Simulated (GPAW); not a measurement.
# STM contrast on 1T-IrSe2 monolayer

What would a tunnelling microscope show on 1T-IrSe2 monolayer?

Main program and level: GPAW 26.7.0; GPAW, PAW setups; layer in a repeated cell with vacuum, relaxation of atoms and in-plane cell, in the first sound run; inputs show where later runs differ.

## 1. Starting point

The cell holds 3 atoms: 2 Se and 1 Ir. Cell: a = 3.560 Å, b = 3.560 Å, c = 18.807 Å, α = 90.0°, β = 90.0°, γ = 120.0°. Vacuum lies along c.

## 2. Relaxing the atoms

Forces are removed first; all later runs use this geometry.

run.py reads:

```python
import json
import numpy as np
from ase import Atoms
from ase.filters import FrechetCellFilter
from ase.optimize import BFGS
from gpaw import GPAW, PW

slab = Atoms(
    ['Se', 'Ir', 'Se'],
    positions=[
        [1.78010, 1.02774, 8.00000],
        [0.00000, 0.00000, 9.40360],
        [-0.00000, 2.05549, 10.80720]],
    cell=[[3.56021, 0.0, 0.0], [-1.7801, 3.08323, 0.0], [0.0, 0.0, 18.8072]],
    pbc=[True, True, True])

slab.calc = GPAW(mode=PW(600), xc='PBE', kpts={'size': (9, 9, 1), 'gamma': True},
                 occupations={'name': 'fermi-dirac', 'width': 0.05}, nbands='160%',
                 convergence={'density': 1e-05}, maxiter=200,
                 symmetry={'tolerance': 1e-3}, txt='slab.txt')
result = {}
# The in-plane cell is free; stress needs a cell that repeats along all three vectors
path = []
opt = BFGS(FrechetCellFilter(slab, mask=[1, 1, 0, 0, 0, 1]), maxstep=0.2)
opt.attach(lambda: path.append((slab.get_potential_energy(), slab.positions.tolist(), slab.get_forces().tolist())))
result['relaxed'] = bool(opt.run(fmax=0.02, steps=45))
result['path'] = path
result['cell'] = slab.cell.tolist()
print('in-plane lattice', slab.cell.cellpar().round(4)[[0, 1, 5]])
energy = slab.get_potential_energy()
fermi = slab.calc.get_fermi_level()
v = slab.calc.get_electrostatic_potential().mean((0, 1)) - fermi
n = slab.calc.get_pseudo_density().mean((0, 1))
L = slab.cell[2, 2]
z = np.arange(len(v)) * L / len(v)
low, high = slab.positions[:, 2].min(), slab.positions[:, 2].max()
below, above = np.interp([low - 5.8, high + 5.8], z, v)
slopes = [np.interp(x, z, np.gradient(v, z)) for x in (low - 5.8, high + 5.8)]
eps = np.array([[slab.calc.get_eigenvalues(k, s) for k in range(len(slab.calc.get_ibz_k_points()))]
                for s in range(slab.calc.get_number_of_spins())]) - fermi
top, bottom = eps[eps < 0].max(), eps[eps > 0].min()
dipole = slab.get_dipole_moment()[2]
print(f'energy {energy:.4f} eV, Fermi level {fermi:.4f} eV, dipole {dipole:.5f} e A')
print(f'potential 5.8 A off the faces, from the Fermi level: lower {below:.4f} eV, upper {above:.4f} eV')
print(f'slope of the potential there: lower {slopes[0]:.5f}, upper {slopes[1]:.5f} eV/A')
print(f'nearest levels on the mesh: {top:.4f} and {bottom:.4f} eV')
print('magnetic moment', round(slab.get_magnetic_moment(), 3))
result.update(energy=energy, fermi=fermi, dipole=dipole, below=below, above=above, slopes=slopes, edges=[top, bottom],
              z=z.tolist(), v=v.tolist(), n=n.tolist(), positions=slab.positions.tolist(),
              forces=slab.get_forces(apply_constraint=False).tolist(), moments=slab.get_magnetic_moments().tolist())
json.dump(result, open('result.json', 'w'))
```

Run with:

```
$ OMP_NUM_THREADS=1 OPENBLAS_NUM_THREADS=1 python run.py
```

Log:

```text
Step          Energy          fmax
BFGS:    0      -16.834823        0.716121
BFGS:    1      -16.848254        0.581935
BFGS:    2      -16.883546        0.470869
BFGS:    3      -16.891443        0.484697
BFGS:    4      -16.916511        0.351911
BFGS:    5      -16.925960        0.168828
BFGS:    6      -16.928585        0.019349
in-plane lattice [  3.7118   3.7118 120.    ]
energy -16.9133 eV, Fermi level -1.8404 eV, dipole 0.00017 e A
potential 5.8 A off the faces, from the Fermi level: lower 5.3733 eV, upper 5.3733 eV
slope of the potential there: lower -0.00003, upper 0.00003 eV/A
nearest levels on the mesh: -0.0555 and 0.0238 eV
magnetic moment 0.0
```

Run time: 7.5 min. Hardware: 1 thread of Arm Neoverse N1, shared host; peak memory 0.32 GiB.

This step gave:

```
dipole along the normal                    : 1.71e-4 e·Å
levels nearest the Fermi level on the mesh : -0.05553, 0.02378 eV from the Fermi level
```

Electrostatic potential energy of an electron (without an applied field's), less the Fermi level, planar mean against z:

| z (Å) | electrostatic potential energy of an electron (without an applied field's), less the Fermi level, planar mean (eV) |
| --- | --- |
| 0.0 | 5.37 |
| 0.5 | 5.37 |
| 1.0 | 5.37 |
| 1.5 | 5.37 |
| 2.0 | 5.37 |
| 2.5 | 5.37 |
| 3.0 | 5.37 |
| 3.5 | 5.37 |
| 4.0 | 5.37 |
| 4.5 | 5.37 |
| 5.0 | 5.37 |
| 5.5 | 5.35 |
| 6.0 | 5.28 |
| 6.5 | 4.99 |
| 7.0 | 3.71 |
| 7.5 | -1.61 |
| 8.0 | -14.5 |
| 8.5 | -9.74 |
| 9.0 | -10.5 |
| 9.5 | -14.9 |
| 10.0 | -8.13 |
| 10.5 | -13.5 |
| 11.0 | -9.49 |
| 11.5 | 1.31 |
| 12.0 | 4.43 |
| 12.5 | 5.16 |
| 13.0 | 5.32 |
| 13.5 | 5.36 |
| 14.0 | 5.37 |
| 14.5 | 5.37 |
| 15.0 | 5.37 |
| 15.5 | 5.37 |
| 16.0 | 5.37 |
| 16.5 | 5.37 |
| 17.0 | 5.37 |
| 17.5 | 5.37 |
| 18.0 | 5.37 |
| 18.5 | 5.37 |

Table of pseudo valence density, planar mean by z:

| z (Å) | pseudo valence density, planar mean (e/Å³) |
| --- | --- |
| 4.5 | 5.7e-5 |
| 5.0 | 2.3e-4 |
| 5.5 | 9.8e-4 |
| 6.0 | 0.00423 |
| 6.5 | 0.0188 |
| 7.0 | 0.0799 |
| 7.5 | 0.254 |
| 8.0 | 0.216 |
| 8.5 | 0.468 |
| 9.0 | 0.788 |
| 9.5 | 1.23 |
| 10.0 | 0.590 |
| 10.5 | 0.343 |
| 11.0 | 0.295 |
| 11.5 | 0.174 |
| 12.0 | 0.0458 |
| 12.5 | 0.0105 |
| 13.0 | 0.00239 |
| 13.5 | 5.6e-4 |
| 14.0 | 1.4e-4 |
| 14.5 | 3.3e-5 |

The relaxation lowered the energy of the cell by 0.102 eV (energies extrapolated to zero smearing; the optimiser's log prints free energies). The largest force left on a free atom is 0.0073 eV/Å.

## 3. The slab's potential

With the geometry fixed, the planar mean of the potential gives the vacuum level on each side.

This step: GPAW, PAW setups; slab in vacuum (GPAW 26.7.0).

The cell differs from the one that the last finished run ended in (c 18.807 → 18.599 Å).

run.py reads:

```python
import json
import numpy as np
from ase import Atoms
from ase.dft.stm import STM
from gpaw import GPAW, PW

slab = Atoms(
    ['Se', 'Ir', 'Se'],
    positions=[
        [1.85591, 1.07151, 8.00000],
        [0.00000, -0.00000, 9.29964],
        [-0.00000, 2.14303, 10.59927]],
    cell=[[3.71183, -0.0, 0.0], [-1.85591, 3.21454, 0.0], [0.0, 0.0, 18.5993]],
    pbc=[True, True, False])

slab.calc = GPAW(mode=PW(400), xc='PBE', kpts={'size': (9, 9, 1), 'gamma': True},
                 occupations={'name': 'fermi-dirac', 'width': 0.05}, nbands='160%',
                 convergence={'density': 1e-05}, maxiter=200,
                 poissonsolver={'dipolelayer': 'xy'},
                 symmetry={'tolerance': 1e-3}, txt='slab.txt')
result = {}
energy = slab.get_potential_energy()
fermi = slab.calc.get_fermi_level()
v = slab.calc.get_electrostatic_potential().mean((0, 1)) - fermi
n = slab.calc.get_pseudo_density().mean((0, 1))
L = slab.cell[2, 2]
z = np.arange(len(v)) * L / len(v)
low, high = slab.positions[:, 2].min(), slab.positions[:, 2].max()
below, above = np.interp([low - 5.8, high + 5.8], z, v)
slopes = [np.interp(x, z, np.gradient(v, z)) for x in (low - 5.8, high + 5.8)]
eps = np.array([[slab.calc.get_eigenvalues(k, s) for k in range(len(slab.calc.get_ibz_k_points()))]
                for s in range(slab.calc.get_number_of_spins())]) - fermi
top, bottom = eps[eps < 0].max(), eps[eps > 0].min()
dipole = slab.get_dipole_moment()[2]
print(f'energy {energy:.4f} eV, Fermi level {fermi:.4f} eV, dipole {dipole:.5f} e A')
print(f'potential 5.8 A off the faces, from the Fermi level: lower {below:.4f} eV, upper {above:.4f} eV')
print(f'slope of the potential there: lower {slopes[0]:.5f}, upper {slopes[1]:.5f} eV/A')
print(f'nearest levels on the mesh: {top:.4f} and {bottom:.4f} eV')
print('magnetic moment', round(slab.get_magnetic_moment(), 3))
result.update(energy=energy, fermi=fermi, dipole=dipole, below=below, above=above, slopes=slopes, edges=[top, bottom],
              z=z.tolist(), v=v.tolist(), n=n.tolist(), positions=slab.positions.tolist(),
              forces=slab.get_forces(apply_constraint=False).tolist(), moments=slab.get_magnetic_moments().tolist())

# Images need the states of the whole zone, up to time reversal
slab.calc = slab.calc.fixed_density(symmetry={'point_group': False}, txt='states.txt', nbands='220%',
                                    convergence={'bands': 'CBM+0.8'})
stm = STM(slab)
result['stm'] = []
for bias in [-0.5, 0.5]:
    height = high + 3.0
    current = stm.get_averaged_current(bias, height)
    x, y, h = stm.scan(bias, current)
    i, f = divmod(height / L * stm.ldos.shape[2], 1)
    I = abs((1 - f) * stm.ldos[:, :, int(i)] + f * stm.ldos[:, :, int(i) + 1])
    print(f'bias {bias} V: mean current at 3.0 A {current:.4e}, corrugation {np.ptp(h):.4f} A')
    result['stm'].append(dict(bias=bias, current=current, h=(h - high).tolist(), I=I.tolist()))
json.dump(result, open('result.json', 'w'))
```

Log:

```text
energy -16.8513 eV, Fermi level -1.8019 eV, dipole -0.00014 e A
potential 5.8 A off the faces, from the Fermi level: lower 5.3724 eV, upper 5.3769 eV
slope of the potential there: lower -0.00004, upper 0.00003 eV/A
nearest levels on the mesh: -0.0555 and 0.0238 eV
magnetic moment 0.0
bias -0.5 V: mean current at 3.0 A 4.9408e-05, corrugation 0.5987 A
bias 0.5 V: mean current at 3.0 A 4.9953e-05, corrugation 0.3671 A
```

The job ended after 2.7 min (1 thread; peak memory 0.33 GiB).

Numbers from this step:

```yaml
dipole_along_the_normal: -1.37e-4 e·Å
levels_nearest_the_fermi_level_on_the_mesh: -0.05553, 0.02382 eV from the Fermi level
upper_work_function: 5.377 eV
lower_work_function: 5.372 eV
corrugation_minus_0p5: 0.5987 Å
corrugation_0p5: 0.3671 Å
```

The electrostatic potential energy of an electron (without an applied field's), less the Fermi level, planar mean by z:

z (Å), electrostatic potential energy of an electron (without an applied field's), less the Fermi level, planar mean (eV) and a bar from the least value:
```
        0        5.4 ##############################
        1        5.4 ##############################
        2        5.4 ##############################
        3        5.4 ##############################
        4        5.4 ##############################
        5        5.4 ##############################
        6        5.3 ##############################
        7        3.1 ###########################
        8      -15.5 
        9      -12.2 #####
       10       -7.9 ###########
       11       -6.5 #############
       12        4.7 #############################
       13        5.3 ##############################
       14        5.4 ##############################
       15        5.4 ##############################
       16        5.4 ##############################
       17        5.4 ##############################
       18        5.4 ##############################
```

The pseudo valence density, planar mean by z:

| z (Å) | pseudo valence density, planar mean (e/Å³) |
| --- | --- |
| 0.00 | -1.5e-6 |
| 0.62 | 1.3e-6 |
| 1.24 | 0 |
| 1.86 | 0 |
| 2.48 | 1.6e-6 |
| 3.10 | 0 |
| 3.72 | 1.1e-5 |
| 4.34 | 4.7e-5 |
| 5.17 | 4.9e-4 |
| 5.79 | 0.00296 |
| 6.41 | 0.0188 |
| 7.03 | 0.112 |
| 7.65 | 0.313 |
| 8.27 | 0.396 |
| 8.89 | 0.758 |
| 9.51 | 1.11 |
| 10.13 | 0.500 |
| 10.75 | 0.234 |
| 11.37 | 0.186 |
| 11.99 | 0.0348 |
| 12.61 | 0.00547 |
| 13.23 | 8.9e-4 |
| 14.05 | 8.6e-5 |
| 14.67 | 1.3e-5 |
| 15.29 | 4.9e-6 |
| 15.91 | 0 |
| 16.53 | 0 |
| 17.15 | 0 |
| 17.77 | 0 |
| 18.39 | 1.6e-6 |

Tip height over the top atom over a1 and a2. Sample bias -0.5 V, constant current at the mean current 3.0 Å over the top atom.

Values in Å, 12 rows by 16 columns, each cell a mean:
```
2.69 2.77 2.86 2.95 3.02 3.07 3.11 3.13 3.12 3.10 3.05 3.00 2.92 2.83 2.74 2.68
2.79 2.88 2.97 3.04 3.11 3.15 3.18 3.18 3.17 3.13 3.08 3.01 2.92 2.83 2.76 2.73
2.91 3.00 3.07 3.14 3.19 3.21 3.22 3.22 3.19 3.14 3.07 2.99 2.91 2.83 2.79 2.82
2.98 3.06 3.13 3.19 3.22 3.23 3.23 3.22 3.18 3.12 3.05 2.97 2.88 2.83 2.83 2.89
3.04 3.11 3.17 3.20 3.22 3.22 3.21 3.19 3.13 3.06 2.99 2.91 2.85 2.83 2.88 2.96
3.05 3.12 3.17 3.19 3.20 3.19 3.17 3.13 3.06 2.99 2.92 2.85 2.82 2.84 2.90 2.98
3.04 3.09 3.12 3.14 3.13 3.11 3.08 3.03 2.96 2.89 2.83 2.80 2.80 2.84 2.91 2.98
3.01 3.03 3.05 3.06 3.05 3.02 2.99 2.94 2.87 2.82 2.79 2.78 2.80 2.84 2.90 2.96
2.92 2.94 2.94 2.94 2.92 2.90 2.87 2.84 2.81 2.80 2.79 2.80 2.81 2.83 2.86 2.90
2.83 2.83 2.83 2.83 2.83 2.83 2.83 2.84 2.84 2.84 2.84 2.84 2.83 2.83 2.82 2.82
2.71 2.71 2.73 2.77 2.81 2.86 2.90 2.93 2.95 2.95 2.94 2.91 2.87 2.82 2.78 2.74
2.65 2.68 2.74 2.81 2.89 2.95 2.99 3.02 3.03 3.02 3.00 2.96 2.90 2.82 2.75 2.68
```
Columns: a1 from 0 to 0.944; rows upwards: a2 from 0 to 0.944.

Local density of states summed over the bias window over a1 and a2. Sample bias -0.5 V, constant height 3.0 Å over the top atom.

Ten even steps from '_' (0.25 × 1e-4 arbitrary) to '@' (1.00 × 1e-4 arbitrary):
```
______..::--==++++++++==--::..______
____..::--++++******++++--::..______
__..::==++**##%%%%##**++==::..______
..::--++**##%%@@%%##**++--::..______
::--++**##@@@@@@@@##**++--::........
--==++##%%@@@@@@%%##++==--::......::
--++**%%@@@@@@@@%%**++--::........::
==++**%%%%@@%%%%**++==::..........::
==++**########**++==--::........::--
==++++******++++==--::....__....::--
--==++++++++==--::::....____....::::
------==------::......______......::
::::::::::::::......________......::
....................................
__________........................__
__________........::::::........____
__________..::::::----::::::..______
________..::----======----::..______
```
Columns: a1 from 0 to 0.944; rows upwards: a2 from 0 to 0.944.

Tip height over the top atom over a1 and a2. Sample bias 0.5 V, constant current at the mean current 3.0 Å over the top atom.

Ten even steps from '0' (2.81 Å) to '9' (3.17 Å):
```
001345667766543100
013456788876543100
234567888876543211
345678999876543212
456789999876543223
567899999876543234
568899998865433334
678899988765433345
678888887654333345
667777766543333345
566666655433223345
555555544332223344
444444433332233334
333333333333333333
211222233333333222
000112334444433211
000123445555443210
000234556665543200
```
Columns: a1 from 0 to 0.944; rows upwards: a2 from 0 to 0.944.

Local density of states summed over the bias window over a1 and a2. Sample bias 0.5 V, constant height 3.0 Å over the top atom.

Ten even steps from '_' (3.45 × 1e-5 arbitrary) to '@' (7.75 × 1e-5 arbitrary):
```
____....::--==++++++++==--::....____
__....::==++****##****++==::....____
....::==++**##%%%%##**++==::....____
..::==++**%%%%@@%%%%**++==::........
::--++**%%@@@@@@@@%%**++--::........
--==**##%%@@@@@@%%##**==--::......::
==++**%%@@@@@@@@%%**++==--::....::--
==++##%%%%@@%%%%##++==--::......::--
==++**##%%%%##**++==--::::....::::--
==++**********++==--::::......::::--
====++++++++====--::::........::::--
----======------::::..........::::--
::::::::::::::::................::::
....................................
..................::::::::..........
________......::::::::::::::......__
________....::------------::....____
______....::--==========--::....____
```
Columns: a1 from 0 to 0.944; rows upwards: a2 from 0 to 0.944.

The potential is flat to 3.6e-5 eV/Å where it is read, so the vacuum is wide enough.

## 4. Results

```json
{"work function, both faces": "5.38 eV", "dipole along the normal": "-1.4e-4 e Å, near the numerical noise", "corrugation at -0.5 V": "0.599 Å", "corrugation at 0.5 V": "0.367 Å"}
```

**Reading.** The corrugation at constant current is largest at -0.5 V, where the tip height varies by 0.60 Å over the cell. Negative sample bias images filled states, positive bias empty ones. The images are of Tersoff-Hamann type: an s-wave tip, no tip-sample forces, heights closer than in a microscope. The starting lattice was a guess from atomic radii; the relaxation moved it by 4 %. The cell holds an odd number of electrons, so without spin polarisation it must come out metallic and without a moment, whatever its true state. The layer's cell and atoms come from the relaxation; spin-orbit coupling and temperature are left out.

[Logs are printed without paths, hosts, clocks, repeated set-up lines and the standing remarks that a program may print on its own settings, such as how far it seeks lower states.]

[Hosts, paths, dates, database ids (printed as entryN), source tags and the programs' standing remarks are cut or masked in the printed files.]
